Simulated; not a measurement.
# SbI3 monolayer in a perpendicular field, part 2 of 3

Aim: how the SbI3 monolayer screens a field along its normal, and what the field does to its bands. A positive field points along +c.

Plane-wave DFT, PBEsol-D3(BJ), built-in PAW (the session's first sound run).

So far, gap on the k-mesh (eV): step 2 (relaxing the slab) 2.15.

### Step 3. Atoms held, field 0, start network

A sawtooth potential applies the field, turning back in the middle of the vacuum. With the dipole correction the typed value is the field outside the slab. The induced dipole is small, so the SCF threshold is tight.

The cell differs from the one that the last finished run ended in (c 37.249 → 21.552 Å).

Contents of input.yaml:

```yaml
crystal:
  lattice:
    - [7.2270059149, 0.0, 0.0]
    - [-3.6135029574, 6.2587707156, 0.0]
    - [0.0, 0.0, 21.5524066743]
  atoms:
    - { symbol: I, position: [0.667908957, 0.0, 0.4175867752] }
    - { symbol: I, position: [0.0, 0.667908957, 0.4175867752] }
    - { symbol: I, position: [0.332091043, 0.332091043, 0.4175867752] }
    - { symbol: Sb, position: [0.3333333333, 0.6666666667, 0.5] }
    - { symbol: Sb, position: [0.6666666667, 0.3333333333, 0.5] }
    - { symbol: I, position: [0.332091043, 0.0, 0.5824132248] }
    - { symbol: I, position: [0.0, 0.332091043, 0.5824132248] }
    - { symbol: I, position: [0.667908957, 0.667908957, 0.5824132248] }
kpoints:
  mp_grid: { grid: [12, 12, 1] }
  band_path:
    path: [[0, 0, 0], [0.5, 0, 0], [0.33333333, 0.33333333, 0], [0, 0, 0]]
    npoints: 16
hamiltonian:
  xc: pbesol
  dispersion: d3bj
scf:
  occupations: { method: fermi_dirac, width: 0.05 }
  convergence: { dr2_threshold: 1.0e-10 }
efield:
  axis: 3
  dipole_correction: true
  ramp_position: 0.97
  ramp_width: 0.06
  amplitude: 0
output:
  dos: { projected: true, e_range: [-6, 5] }
  bader: true
  write_potential: true
  write_density: true
  volumetric_format: npy
  elf: true
```

Started as:

```bash
> dft run input.yaml --threads 4 --pin off --max-ram 12288MiB --backend cpu --events-out ev --progress --plain --runs-dir out
```

Numbers of over 12 decimals in the logs are rounded to 6 here.

What it wrote:

```text
[...]
Crystal: 8 atoms, lattice volume = 974.862 Å³
Basis set: ecut = 420 eV, 18937 PW (Γ)
Bands: 80, of which v1, the nominal top of the filled ones, is band 66 counted from 1 (65 counted from 0)
Symmetry: 6 space group operations
k-points: 19 of 144 (time reversal used)
[...]
SCF iter   1: F=—  HF=-57414.081830 eV  |F-HF|=—  |Δ(HF+E_count)|=         —  Δρ=1.48e-3  dr2=3.21e-2  ethr=1.77e-3  p=0.000 e·Å  D=4.10e-14 V/Å  ΔV_dip=-0.00 eV  dr2_dipole=5.13e-10  V_vac-E_F(+/−)=4.91/4.91 eV  ⟨swp⟩=16.5  Hψ=8843  notcnv=0  defer=18
efield: sawtooth ramp at fractional position 0.9700 (set: `efield.ramp_position`, or a place that a band, a saddle search or an elastic batch's reference lends), width 0.0600; the density the first Hamiltonian is built on has a dipole p = 0.000 e·Å; the dipole correction subtracts the counter field D = 4.10e-14 V/Å, which shifts the + side's vacuum level by -0.00 eV against the − side's; the planar-averaged density in the ramp window peaks in size at 8.1e-6 e/Å³
[...]
SCF iter   2: F=—  HF=-57414.078513 eV  |F-HF|=—  |Δ(HF+E_count)|=   3.32e-3  Δρ=6.29e-4  dr2=3.61e-3  ethr=2.43e-5  p=-0.000 e·Å  D=-3.88e-6 V/Å  ΔV_dip=0.00 eV  dr2_dipole=3.14e-9  V_vac-E_F(+/−)=4.84/4.84 eV  ⟨swp⟩=3.0  Hψ=2633  notcnv=0  defer=136
[...]
SCF iter  10: F=-57414.079800 eV  HF=-57414.079800 eV  |F-HF|=1.67e-10  |Δ(HF+E_count)|=   1.18e-9  Δρ=4.95e-8  dr2=2.69e-11  ethr=1.00e-12  p=-0.000 e·Å  D=-6.44e-8 V/Å  ΔV_dip=0.00 eV  dr2_dipole=7.83e-13  V_vac-E_F(+/−)=4.83/4.83 eV  ⟨swp⟩=16.4  Hψ=6496  notcnv=0
SCF 1 converged in 10 iterations: F = -57414.079800 eV  dr2 = 2.69e-11
[...]
NSCF: frozen V_eff on 49 k-points
efield: sawtooth ramp at fractional position 0.9700 (kept from the solve that this one continues, or follows in the run), width 0.0600; the density the first Hamiltonian is built on has a dipole p = -0.000 e·Å; the dipole correction subtracts the counter field D = -6.44e-8 V/Å, which shifts the + side's vacuum level by +0.00 eV against the − side's; the planar-averaged density in the ramp window peaks in size at 9.3e-6 e/Å³
WARN: The output density's exchange-correlation potential varies sharply where the density is thin. Do not read a vacuum level from v_tot or v_xc, or from such a field of the output density. On a cell that repeats whose density bears no net charge and no dipole along the vacuum's axis use v_es (v_loc + v_h of the components); under efield.dipole_correction with no amplitude use v_es + v_field, which holds any externa [...]
SCF converged after 10 iterations
Free energy (F): -57414.079800 eV
[...]
Internal energy: -57414.079800 eV  (E = F + TS)
E sigma→0 (E₀):  -57414.079800 eV
Fermi energy:    -1.127772 eV
Dipole field:    D = 0.000000 V/Å  (p = 0.000003 e·Å, saw-weighted, corrected)
Work function:   Φ+ = 4.8297 eV   Φ− = 4.8297 eV
Levels:          The Fermi level and band energies are counted from a zero that moves with the ramp; work functions are not
[...]
--- Band table (eV; the first three rows and the last of 19) ---
  k-point 0: bands = [... 62 lower, -2.7429, -2.7429, -2.6443, -2.6143, -0.1097, 0.1627, 0.1627, 0.8021, ... 10 higher]
  k-point 1: bands = [... 62 lower, -2.7776, -2.7389, -2.5894, -2.4478, -0.0299, 0.1476, 0.1736, 0.7992, ... 10 higher]
  k-point 2: bands = [... 62 lower, -2.8481, -2.7761, -2.5143, -2.3000, 0.0715, 0.1440, 0.2773, 0.7879, ... 10 higher]
  k-point 18: bands = [... 62 lower, -2.7993, -2.7993, -2.7045, -2.7045, 0.2344, 0.2344, 0.4424, 0.6283, ... 10 higher]
--- Bader charges: 8 sites ---
  site symbol  charge [e]  shift [e]
     0      I     -0.3246     0.0000
     1      I     -0.3246     0.0000
     2      I     -0.3246     0.0000
     3     Sb      0.9739     0.0000
     4     Sb      0.9739     0.0000
     5      I     -0.3246     0.0000
     6      I     -0.3246     0.0000
     7      I     -0.3246     0.0000
  estimated error of the sums over rays = 4.3e-4 e
```

Wall time 1.7 min (4 threads of Arm Neoverse V2, shared host); peak memory 3.4 GiB.

This step gave:

```
gap on the k-mesh                  : 2.143 eV
dipole along the normal            : 2.56e-6 e·Å
gap along the path                 : 2.143 eV
smallest direct gap along the path : 2.297 eV
ionisation energy, upper face      : 5.955 eV
electron affinity, upper face      : 3.812 eV
gap, the smaller of path and mesh  : 2.143 eV
```

Running mean over a fixed 2.7 Å (it still follows the layers) of the planar mean; the ramp of the sawtooth is left out. Table of electron's electrostatic potential energy less the Fermi level by z:

z (Å), electron's electrostatic potential energy less the Fermi level (eV) and a bar from the least value:
```
     2.87       4.83 ##############################
     3.30       4.83 ##############################
     3.74       4.83 ##############################
     4.17       4.83 ##############################
     4.60       4.83 ##############################
     5.03       4.83 ##############################
     5.46       4.82 ##############################
     5.89       4.79 ##############################
     6.32       4.70 #############################
     6.75       4.35 ############################
     7.18       3.49 ########################
     7.62       2.50 ####################
     8.05       1.46 ###############
     8.48       0.32 ###########
     8.91      -0.66 ######
     9.34      -1.54 ###
     9.77      -1.97 #
    10.20      -2.02 
    10.63      -2.13 
    10.92      -2.13 
    11.35      -2.02 
    11.78      -1.97 #
    12.21      -1.54 ###
    12.64      -0.66 ######
    13.08       0.32 ###########
    13.51       1.46 ###############
    13.94       2.50 ####################
    14.37       3.49 ########################
    14.80       4.35 ############################
    15.23       4.70 #############################
    15.66       4.79 ##############################
    16.09       4.82 ##############################
    16.52       4.83 ##############################
    16.95       4.83 ##############################
    17.39       4.83 ##############################
    17.82       4.83 ##############################
    18.25       4.83 ##############################
    18.68       4.83 ##############################
```

The density of states has structure finer than the step of the table below, so its rows give means over 0.2 eV, whole bins alone (the curve runs from -6 to 2.99 eV). Peaks (eV: height): -2.53: 36.1, -2.47: 22.6, -2.11: 21.3, -2.06: 34.1, 1.20: 28.7, 1.72: 21.3, 1.94: 25.3.

Table of density of states by energy, zero at the Fermi level of the run, which the smearing sets inside the gap; means over each step:

energy (eV), density of states (states/eV a cell) and a bar:
```
     -5.6        0.0 
     -5.4        0.2 
     -5.2        7.4 ##############
     -5.0       10.1 ###################
     -4.8        5.9 ###########
     -4.6        6.4 ############
     -4.4        2.9 #####
     -4.2        8.9 #################
     -4.0        8.0 ###############
     -3.8        4.8 #########
     -3.6        4.4 ########
     -3.4        1.6 ###
     -3.2        8.9 #################
     -3.0        4.2 ########
     -2.8        9.0 #################
     -2.6       14.8 ############################
     -2.4       16.0 ##############################
     -2.2       15.8 ##############################
     -2.0       12.5 #######################
     -1.8       11.0 #####################
     -1.6        7.6 ##############
     -1.4        9.1 #################
     -1.2        7.0 #############
     -1.0        0.0 
     -0.8        0.0 
     -0.6        0.0 
     -0.4        0.0 
     -0.2        0.0 
      0.0        0.0 
      0.2        0.0 
      0.4        0.0 
      0.6        0.0 
      0.8        0.0 
      1.0        0.2 
      1.2       11.4 #####################
      1.4        8.9 #################
      1.6        9.2 #################
      1.8       11.2 #####################
      2.0       14.9 ############################
      2.2        3.9 #######
      2.4        1.2 ##
      2.6        0.0
```

Projected DOS per atom over height of the atomic layer and energy from the Fermi level. Layers: I3 Sb2 I3 from below.

Values in states/eV, 22 rows by 3 columns, each cell a mean:
```
0.00 0.00 0.00
0.09 0.33 0.09
0.87 3.14 0.87
0.66 2.71 0.66
0.36 1.82 0.36
0.00 0.00 0.00
0.00 0.00 0.00
0.00 0.00 0.00
0.00 0.00 0.00
0.03 0.02 0.03
1.19 0.59 1.19
1.63 0.17 1.63
2.18 0.16 2.18
2.58 0.14 2.58
0.96 0.05 0.96
0.77 0.15 0.77
0.67 0.88 0.67
0.91 1.28 0.91
0.52 0.90 0.52
0.84 1.53 0.84
0.19 0.34 0.19
0.00 0.00 0.00
```
Columns: height of the atomic layer (Å) from 9 to 12.6; rows upwards: energy from the Fermi level (eV) from -5.96 to 2.95.

Electronic bands along the path, in eV, zero at the Fermi level of the run, which the smearing sets inside the gap:

```csv
point,band 63,band 64,band 65,band 66,band 67,band 68,band 69,band 70
Γ,-1.62,-1.62,-1.52,-1.49,1.02,1.29,1.29,1.93
halfway,-1.82,-1.71,-1.35,-1.13,1.21,1.34,1.60,1.87
M,-2.01,-1.74,-1.52,-1.15,1.20,1.48,1.80,1.87
halfway,-1.81,-1.71,-1.53,-1.36,1.32,1.44,1.65,1.74
K,-1.67,-1.67,-1.58,-1.58,1.36,1.36,1.57,1.76
halfway,-1.96,-1.61,-1.34,-1.18,1.17,1.42,1.72,1.83
Γ,-1.62,-1.62,-1.52,-1.49,1.02,1.29,1.29,1.93
```

Electrostatic potential energy in the ca plane at fractional y = 0.332, with atoms of I and Sb within 0.2 Å of it. With pseudopotentials it is smooth inside the atoms' cores, unlike the true potential.

Ten even steps from '0' (-22 eV) to '9' (4 eV), each cell a mean:
```
99999999999999999999999998613982279999999999
99999999999999999999999988740111589999999999
99999999999999999999998777775336899999999999
99999999999999999999986422367788999999999999
99999999999999999999873000037899999999999999
99999999999999999999861000016899999999999999
99999999999999999999861000016899999999999999
99999999999999999999873000027899999999999999
99999999999999999998876311368999999999999999
99999999999999999865457766789999999999999999
99999999999999998621114788899999999999999999
99999999999999998317821689999999999999999999
99999999999999997139950689999999999999999999
99999999999999998316721799999999999999999999
99999999999999998620115899999999999999999999
99999999999999999875568999987667899999999999
99999999999999999998899999862113689999999999
99999999999999999999999999721551389999999999
99999999999999999999999998605993179999999999
```
Columns run along c (16.0 Å, from fractional 0.09 to 0.83 of the cell; values clipped at the 3rd and 97th percentile), rows up along a (7.2 Å). Atoms in or near the plane, at fractional coordinates: I at (0.42, 0.33), Sb at (0.50, 0.67), I at (0.58, 0.00).

Valence density in the ca plane at fractional y = 0.332, with atoms of I and Sb within 0.2 Å of it. It is the smooth field of the valence electrons, not physical close to the nuclei.

Ten steps, logarithmic in the rise over the least value, from '0' (0 e/Å³) to '9' (16 e/Å³), each cell a mean:
```
00000000000000000000000001237996320000000000
00000000000000000000000001234664210000000000
00000000000000000000000111223332100000000000
00000000000000000000011233222111000000000000
00000000000000000000012466421100000000000000
00000000000000000000013699731000000000000000
00000000000000000000013799731000000000000000
00000000000000000000112577521000000000000000
00000000000000000011112333211000000000000000
00000000000000000122322221110000000000000000
00000000000000001245543210000000000000000000
00000000000000001368973210000000000000000000
00000000000000002379984210000000000000000000
00000000000000001358863210000000000000000000
00000000000000001234542100000110000000000000
00000000000000000122221100012221100000000000
00000000000000000001110000123443210000000000
00000000000000000000000001236875310000000000
00000000000000000000000001248997320000000000
```
Columns run along c (16.0 Å, from fractional 0.09 to 0.83 of the cell), rows up along a (7.2 Å). Atoms in or near the plane, at fractional coordinates: I at (0.42, 0.33), Sb at (0.50, 0.67), I at (0.58, 0.00).

ELF in the ca plane at fractional y = 0.332, with atoms of I and Sb within 0.2 Å of it. It is the smooth field of the valence electrons, not physical close to the nuclei.

Ten even steps from '0' (0.00) to '9' (0.80), each cell a mean:
```
00000000000000000000000015875336898631000000
00000000000000000000000013787668998520000000
00000000000000000000011234578889986310000000
00000000000000000000123444456777652100000000
00000000000000000000134422444322210000000000
00000000000000000000134200143100000000000000
00000000000000000000134100143100000000000000
00000000000000000112234321343100000000000000
00000000000000024566655444432100000000000000
00000000000001358998887543321000000000000000
00000000000002479987678631100000000000000000
00000000000012589864357851000000000000000000
00000000000012589853447861000000000000000000
00000000000002589874368851000110000000000000
00000000000001368987788730124555321000000000
00000000000000146888888411378888863100000000
00000000000000012466663102788778986310000000
00000000000000000011110014886457898520000000
00000000000000000000000015874335898631000000
```
Columns run along c (16.0 Å, from fractional 0.09 to 0.83 of the cell), rows up along a (7.2 Å). Atoms in or near the plane, at fractional coordinates: I at (0.42, 0.33), Sb at (0.50, 0.67), I at (0.58, 0.00).

The gap is 2.14 eV, with the valence edge 5.95 eV and the conduction edge 3.81 eV under the upper vacuum level. Spin-orbit coupling, left out in this run, matters for the bands of elements this heavy.

### Step 4. Atoms held, field 0.1 V/Å

input.yaml: that of step 3 with these lines changed.

```diff
@@ -28,8 +28,6 @@
   dipole_correction: true
-  ramp_position: 0.97
-  ramp_width: 0.06
-  amplitude: 0
+  ramp_position: 0.9578
+  ramp_width: 0.0844
+  amplitude: 0.1
 output:
-  dos: { projected: true, e_range: [-6, 5] }
-  bader: true
   write_potential: true
@@ -37,2 +35 @@
   volumetric_format: npy
-  elf: true
```

What it wrote:

```text
[...]
Crystal: 8 atoms, lattice volume = 974.862 Å³
Basis set: ecut = 420 eV, 18937 PW (Γ)
Bands: 80, of which v1, the nominal top of the filled ones, is band 66 counted from 1 (65 counted from 0)
Symmetry: 6 space group operations
k-points: 19 of 144 (time reversal used)
[...]
k-point 0: bands = [... 62 lower, -2.7400, -2.7400, -2.6448, -2.6146, -0.1102, 0.1622, 0.1622, 0.8016, ... 10 higher]
  k-point 1: bands = [... 62 lower, -2.7783, -2.7383, -2.5897, -2.4482, -0.0304, 0.1471, 0.1731, 0.7987, ... 10 higher]
  k-point 2: bands = [... 62 lower, -2.8489, -2.7759, -2.5146, -2.3004, 0.0710, 0.1435, 0.2768, 0.7874, ... 10 higher]
  k-point 18: bands = [... 62 lower, -2.8000, -2.8000, -2.7045, -2.7045, 0.2339, 0.2339, 0.4417, 0.6279, ... 10 higher]
[key lines of the parts left out:]
SCF converged after 13 iterations
Free energy (F): -57414.086982 eV
Fermi energy:    -1.128241 eV
Dipole field:    D = 0.026660 V/Å  (p = 0.143629 e·Å, saw-weighted, corrected)
```

Run time: 95 s. Hardware: 4 threads; peak memory 3 GiB.

The dipole is 0.144 e·Å, and the gap 2.143 eV.

### Step 5. Single point, field -0.1 V/Å

input.yaml: that of step 4 with these lines changed.

```diff
@@ -30,3 +30,3 @@
   ramp_width: 0.0844
-  amplitude: 0.1
+  amplitude: -0.1
 output:
```

What it wrote:

```text
[...]
Crystal: 8 atoms, lattice volume = 974.862 Å³
Basis set: ecut = 420 eV, 18937 PW (Γ)
Bands: 80, of which v1, the nominal top of the filled ones, is band 66 counted from 1 (65 counted from 0)
Symmetry: 6 space group operations
k-points: 19 of 144 (time reversal used)
[...]
k-point 0: bands = [... 62 lower, -2.7400, -2.7400, -2.6448, -2.6146, -0.1102, 0.1622, 0.1622, 0.8016, ... 10 higher]
  k-point 1: bands = [... 62 lower, -2.7783, -2.7383, -2.5897, -2.4482, -0.0304, 0.1471, 0.1731, 0.7987, ... 10 higher]
  k-point 2: bands = [... 62 lower, -2.8489, -2.7759, -2.5146, -2.3004, 0.0710, 0.1435, 0.2768, 0.7874, ... 10 higher]
  k-point 18: bands = [... 62 lower, -2.8000, -2.8000, -2.7045, -2.7045, 0.2339, 0.2339, 0.4417, 0.6279, ... 10 higher]
[key lines of the parts left out:]
SCF converged after 13 iterations
Free energy (F): -57414.086982 eV
Fermi energy:    -1.128241 eV
Dipole field:    D = -0.026660 V/Å  (p = -0.143629 e·Å, saw-weighted, corrected)
```

The job ended after 96 s (4 threads; peak memory 3 GiB).

The dipole is -0.144 e·Å, and the gap 2.143 eV.

### Step 6. Single point, field 0.5 V/Å

input.yaml: that of step 5 with these lines changed.

```diff
@@ -28,5 +28,5 @@
   dipole_correction: true
-  ramp_position: 0.9578
-  ramp_width: 0.0844
-  amplitude: -0.1
+  ramp_position: 0.882
+  ramp_width: 0.236
+  amplitude: 0.5
 output:
```

What it wrote:

```text
[...]
Crystal: 8 atoms, lattice volume = 974.862 Å³
Basis set: ecut = 420 eV, 18937 PW (Γ)
Bands: 80, of which v1, the nominal top of the filled ones, is band 66 counted from 1 (65 counted from 0)
Symmetry: 6 space group operations
k-points: 19 of 144 (time reversal used)
[...]
k-point 0: bands = [... 62 lower, -2.7109, -2.7109, -2.6560, -2.6241, -0.1220, 0.1512, 0.1512, 0.7891, ... 10 higher]
  k-point 1: bands = [... 62 lower, -2.7886, -2.7312, -2.5963, -2.4571, -0.0424, 0.1357, 0.1620, 0.7861, ... 10 higher]
  k-point 2: bands = [... 62 lower, -2.8667, -2.7753, -2.5218, -2.3108, 0.0584, 0.1312, 0.2656, 0.7747, ... 10 higher]
  k-point 18: bands = [... 62 lower, -2.8160, -2.8160, -2.7051, -2.7051, 0.2217, 0.2217, 0.4253, 0.6172, ... 10 higher]
[key lines of the parts left out:]
SCF converged after 12 iterations
Free energy (F): -57414.259428 eV
Fermi energy:    -1.139753 eV
Dipole field:    D = 0.133438 V/Å  (p = 0.718890 e·Å, saw-weighted, corrected)
```

The job ended after 95 s (4 threads; peak memory 2.9 GiB).

The dipole is 0.719 e·Å, and the gap 2.142 eV.

### Step 7. Atoms held, field -0.3 V/Å

input.yaml: that of step 6 with these lines changed.

```diff
@@ -28,6 +28,8 @@
   dipole_correction: true
-  ramp_position: 0.882
-  ramp_width: 0.236
-  amplitude: 0.5
+  ramp_position: 0.9544
+  ramp_width: 0.0911
+  amplitude: -0.3
 output:
+  dos: { projected: true, e_range: [-6, 5] }
+  bader: true
   write_potential: true
@@ -35 +37,2 @@
   volumetric_format: npy
+  elf: true
```

What it wrote:

```text
[...]
Crystal: 8 atoms, lattice volume = 974.862 Å³
Basis set: ecut = 420 eV, 18937 PW (Γ)
Bands: 80, of which v1, the nominal top of the filled ones, is band 66 counted from 1 (65 counted from 0)
Symmetry: 6 space group operations
k-points: 19 of 144 (time reversal used)
[...]
--- Bader charges: 8 sites ---
  site symbol  charge [e]  shift [e]
     0      I     -0.3049     0.0000
     1      I     -0.3049     0.0000
     2      I     -0.3049     0.0000
     3     Sb      0.9736     0.0000
     4     Sb      0.9736     0.0000
     5      I     -0.3442     0.0000
     6      I     -0.3442     0.0000
     7      I     -0.3442     0.0000
  estimated error of the sums over rays = 4.2e-4 e
[key lines of the parts left out:]
SCF converged after 13 iterations
Free energy (F): -57414.144445 eV
Fermi energy:    -1.132268 eV
Dipole field:    D = -0.080011 V/Å  (p = -0.431051 e·Å, saw-weighted, corrected)
```

Wall time 1.8 min (4 threads); peak memory 3.4 GiB.

The dipole is -0.431 e·Å, and the gap 2.143 eV.

(Part 2 of 3 ends here.)

[Logs are printed without paths, hosts, clocks, repeated set-up lines and the standing remarks that a program may print on its own settings, such as how far it seeks lower states.]

[Hosts, paths, dates, database ids (printed as entryN), source tags and the programs' standing remarks are cut or masked in the printed files.]

[Maps of the electrostatic potential energy from the program leave out the sawtooth potential of an applied field or a dipole correction, so their vacuum need not be flat; planar profiles and work functions include it.]

[The density of states shown here was stored with 400 of the rows of the run's finer table, so its peaks can read low, often by over a quarter, or be missed, and its means over a window can be off by a tenth or more.]
